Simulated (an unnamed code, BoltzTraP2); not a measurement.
# Band extrema and thermoelectric coefficients of KAgF2 (invented, alpha-NaFeO2 type), part 4 of 4

How do electrons and holes move in KAgF2 (invented, alpha-NaFeO2 type)? Find the band edges, their curvature and the transport coefficients against doping.

unnamed code; DFT PBE, scalar-relativistic, plane waves, PAW.

So far, gap on the ground-state mesh (eV): step 2 (a first look on a coarse mesh) 1.87; step 3 (relaxation) 1.80; step 4 (tight relaxation) 1.80; step 6 (effective masses) 1.80.

## Step 8: The same bands in BoltzTraP2

BoltzTraP2 reads the same dense bands, as an independent check.

This step: DFT PBE, scalar-relativistic, plane waves, PAW; rigid bands, constant relaxation time (BoltzTraP2 26.3.1).

On the command line:

```
$ btp2 -vv -n 2 interpolate -m 5 -e -0.1 -E 0.1 boltztrap.boltztrap
$ btp2 -vv -n 2 integrate interpolation.bt2 250:800:250
```

Numbers of over 12 decimals in the logs are rounded to 6 here.

Output:

```text
[... loader messages cut ...]
INFO    │ successfully loaded a VASP calculation
INFO    │ Fermi energy: 0.222640
INFO    │ Number of independent second-order linear response tensors: 2
INFO    │ Nvalence (before BANDANA) = 42.0
INFO    │ BANDANA output
INFO    │ 16 0.146059 0.154662 True
INFO    │ 17 0.151984 0.162213 True
INFO    │ 18 0.156076 0.162471 True
INFO    │ 19 0.179320 0.188964 True
INFO    │ 20 0.183953 0.189631 True
INFO    │ 21 0.255646 0.400046 True
INFO    │ Nvalence (after BANDANA chops off low and high lying bands) = 10.0
INFO    │ there are 580 irreducible k points in the input
INFO    │ 2900 irreducible k points have been requested
INFO    │ 12 unique rotations
INFO    │ 34800 total k points in the sphere
INFO    │ 3055 irreducible k points have been generated
INFO    │ the interpolation took 1.05 s
INFO    │ about to save the results to <dir>
INFO    │ saving the results took 0.0955 s
INFO    │ successfully loaded a BT2 calculation
INFO    │ Fermi energy: 0.222640
INFO    │ sucessfully loaded interpolation.bt2
INFO    │ rebuilding the bands took 0.702 s
INFO    │ computing the DOS took 0.432 s
INFO    │ smoothing the DOS took 0.000552 s
INFO    │ Temperatures: [250. 500. 750.]
INFO    │ Fermi level from DFT: 0.222640
INFO    │ Refined Fermi level: 0.222786
INFO    │ Intrinsic chemical potential for each T: [0.22278638 0.22278638 0.22278638]
INFO    │ Chemical potentials: [0.1680154  0.16841085 0.16880631 0.16920177 0.16959723 0.16999269
INFO    │  ...
INFO    │ computing the FD moments took 0.133 s
INFO    │ trace output file: interpolation.trace
INFO    │ conductivity/seebeck output file: interpolation.condtens
INFO    │ Hall coefficient output file: interpolation.halltens
INFO    │ JSON output file: interpolation.btj
```

Wall time 5.7 s (2 threads of Arm Neoverse V2, shared host); peak memory 0.74 GiB; 6.5 s of CPU time.

Resolved: 1.6 or more steps of the interpolation mesh to the thermal or Fermi wavevector, and some 400 points in the thermal shell; interpolated between the rows of .condtens and .halltens to the stated doping; y agrees with x. Transport, by row:

| T (K) | doping (cm^-3, + holes) | mu - E_VBM (eV) | S x (uV/K) | S z (uV/K) | sigma/tau x (1/(Ω m s)) | sigma/tau z (1/(Ω m s)) | kappa_e/tau x (W/(m K s)) | kappa_e/tau z (W/(m K s)) | R_H xyz, B along z (cm³/C) | resolved by the mesh |
| --- | --- | --- | --- | --- | --- | --- | --- | --- | --- | --- |
| 250 | -1.00e21 | 2.368 | -12.9 | -14.1 | 4.39e19 | 3.18e19 | 2.49e14 | 1.90e14 | -0.00605 | yes |
| 250 | -3.00e20 | 2.07 | -30.1 | -30.6 | 1.45e19 | 1.19e19 | 8.37e13 | 7.05e13 | -0.0204 | yes |
| 250 | -1.00e20 | 1.93 | -63.5 | -63.5 | 4.91e18 | 4.26e18 | 2.87e13 | 2.41e13 | -0.0634 | yes |
| 250 | -3.00e19 | 1.851 | -125.9 | -126.8 | 1.55e18 | 1.32e18 | 7.90e12 | 6.80e12 | -0.206 | no |
| 250 | -1.00e19 | 1.81 | -205 | -204.6 | 5.30e17 | 4.54e17 | 2.50e12 | 2.17e12 | -0.606 | no |
| 250 | -1.00e18 | 1.753 | -395.8 | -394.1 | 5.40e16 | 4.66e16 | 2.40e11 | 2.11e11 | -5.96 | no |
| 250 | 1.00e18 | 0.175 | 873.6 | 878.4 | 2.97e15 | 8.88e14 | 6.71e9 | 2.12e9 | 5.43 | yes |
| 250 | 1.00e19 | 0.1254 | 675.3 | 680.2 | 2.97e16 | 8.88e15 | 6.74e10 | 2.15e10 | 0.543 | yes |
| 250 | 3.00e19 | 0.1017 | 580.6 | 585.5 | 8.91e16 | 2.66e16 | 2.02e11 | 6.44e10 | 0.181 | yes |
| 250 | 1.00e20 | 0.0756 | 476.9 | 481.9 | 2.96e17 | 8.85e16 | 6.72e11 | 2.14e11 | 0.0543 | yes |
| 250 | 3.00e20 | 0.0516 | 382.5 | 387.4 | 8.81e17 | 2.64e17 | 2.00e12 | 6.39e11 | 0.0182 | yes |
| 250 | 1.00e21 | 0.0244 | 279.4 | 284.2 | 2.86e18 | 8.57e17 | 6.54e12 | 2.10e12 | 0.00548 | yes |
| 500 | -1.00e21 | 2.364 | -31.8 | -25.7 | 4.25e19 | 3.13e19 | 5.07e14 | 3.63e14 | -0.00623 | yes |
| 500 | -3.00e20 | 2.065 | -64.4 | -61.1 | 1.42e19 | 1.17e19 | 1.61e14 | 1.31e14 | -0.0208 | yes |
| 500 | -1.00e20 | 1.919 | -119.6 | -117 | 4.90e18 | 4.18e18 | 5.19e13 | 4.32e13 | -0.0628 | yes |
| 500 | -3.00e19 | 1.826 | -202.2 | -201.1 | 1.51e18 | 1.29e18 | 1.48e13 | 1.23e13 | -0.208 | yes |
| 500 | -1.00e19 | 1.766 | -290.1 | -289.2 | 5.09e17 | 4.36e17 | 4.79e12 | 4.03e12 | -0.619 | yes |
| 500 | -1.00e18 | 1.662 | -485.3 | -484.3 | 5.12e16 | 4.39e16 | 4.72e11 | 3.98e11 | -6.17 | yes |
| 500 | 1.00e18 | 0.3916 | 911.7 | 924.2 | 1.90e15 | 6.04e14 | 5.58e9 | 2.49e9 | 7.01 | yes |
| 500 | 1.00e19 | 0.2924 | 713.3 | 725.8 | 1.90e16 | 6.04e15 | 5.58e10 | 2.49e10 | 0.701 | yes |
| 500 | 3.00e19 | 0.245 | 618.6 | 631.1 | 5.69e16 | 1.81e16 | 1.67e11 | 7.47e10 | 0.234 | yes |
| 500 | 1.00e20 | 0.193 | 514.8 | 527.3 | 1.89e17 | 6.02e16 | 5.58e11 | 2.49e11 | 0.0702 | yes |
| 500 | 3.00e20 | 0.1453 | 419.9 | 432.5 | 5.65e17 | 1.80e17 | 1.67e12 | 7.47e11 | 0.0234 | yes |
| 500 | 1.00e21 | 0.0921 | 315.5 | 328.5 | 1.85e18 | 5.92e17 | 5.57e12 | 2.50e12 | 0.00708 | yes |
| 750 | -1.00e21 | 2.358 | -48.2 | -36.6 | 4.21e19 | 3.06e19 | 7.46e14 | 4.99e14 | -0.00625 | yes |
| 750 | -3.00e20 | 2.055 | -93.7 | -88.2 | 1.40e19 | 1.14e19 | 2.28e14 | 1.78e14 | -0.0208 | yes |
| 750 | -1.00e20 | 1.899 | -161.3 | -157.1 | 4.84e18 | 4.08e18 | 7.31e13 | 5.89e13 | -0.0626 | yes |
| 750 | -3.00e19 | 1.787 | -252.5 | -249.3 | 1.48e18 | 1.26e18 | 2.12e13 | 1.72e13 | -0.208 | yes |
| 750 | -1.00e19 | 1.706 | -343.2 | -340.3 | 4.96e17 | 4.22e17 | 6.99e12 | 5.68e12 | -0.623 | yes |
| 750 | -1.00e18 | 1.553 | -539.8 | -537 | 4.98e16 | 4.24e16 | 6.94e11 | 5.65e11 | -6.23 | yes |
| 750 | 1.00e18 | 0.6156 | 925.6 | 942.3 | 1.42e15 | 4.83e14 | 4.37e9 | 2.15e9 | 8.47 | yes |
| 750 | 1.00e19 | 0.4668 | 727.2 | 743.9 | 1.42e16 | 4.83e15 | 4.37e10 | 2.15e10 | 0.847 | yes |
| 750 | 3.00e19 | 0.3957 | 632.5 | 649.2 | 4.24e16 | 1.45e16 | 1.31e11 | 6.45e10 | 0.283 | yes |
| 750 | 1.00e20 | 0.3178 | 528.7 | 545.4 | 1.41e17 | 4.82e16 | 4.39e11 | 2.15e11 | 0.0848 | yes |
| 750 | 3.00e20 | 0.2464 | 433.8 | 450.6 | 4.22e17 | 1.44e17 | 1.32e12 | 6.45e11 | 0.0283 | yes |
| 750 | 1.00e21 | 0.167 | 329.2 | 346.4 | 1.39e18 | 4.76e17 | 4.38e12 | 2.15e12 | 0.00856 | yes |

## Step 9: What came out

- gap: 1.796 eV, indirect
- valence-band maximum: L
- conduction-band minimum: Γ
- electron masses (mₑ): 0.535, 0.536, 0.609
- hole masses (mₑ): 2.49, 6.27, 44.8
- hole valleys: 3
- Seebeck coefficient at 300 K, n-type 1e19 cm⁻³ (x, y, z): -228, -228, -227 µV/K
- Seebeck coefficient at 300 K, p-type 1e19 cm⁻³ (x, y, z): 687, 687, 694 µV/K

KAgF2 (invented, alpha-NaFeO2 type) has an indirect gap of 1.80 eV at this level, from L to Γ, with conductivity masses of 0.56 mₑ (from the curvature) for electrons and 5.1 mₑ for holes. The conduction valley is nearly isotropic. At 1e20 cm⁻³ and 300 K the power factor over τ is larger for holes, by a factor of 1.7; equal relaxation times are assumed, which favours heavy bands. Between 1e17 and 1e18 cm⁻³ the Seebeck coefficient of holes falls by 198 µV/K, the (k/e) ln 10 = 198 µV/K a decade of a non-degenerate gas. At 300 K and 1e18 cm⁻³ the holes give a Lorenz number of 0.82e-8 V²/K², against 1.86e-8 for one parabolic band: bands that are flat along one direction or narrow against kT pull it down (1.49e-8 in two dimensions). Holes this heavy tend to trap themselves as small polarons, for which band transport fails. Semilocal functionals usually give gaps that are too small, and light masses that are too light along with them. Spin–orbit coupling is left out, which can shift and split bands of the heavier elements. The structure was built on a prototype and is not known to exist; its stability against other structures was not tested. Heavy hole masses rest on level differences of a few meV, which the changing plane-wave count disturbs at this cutoff; they can be off by a quarter.

[Launcher and loader lines and one remark on files are left out of these logs.]

[Logs are printed without paths, hosts, clocks, repeated set-up lines and the standing remarks that a program may print on its own settings, such as how far it seeks lower states.]

[Hosts, paths, dates, database ids (printed as entryN), source tags and the programs' standing remarks are cut or masked in the printed files.]
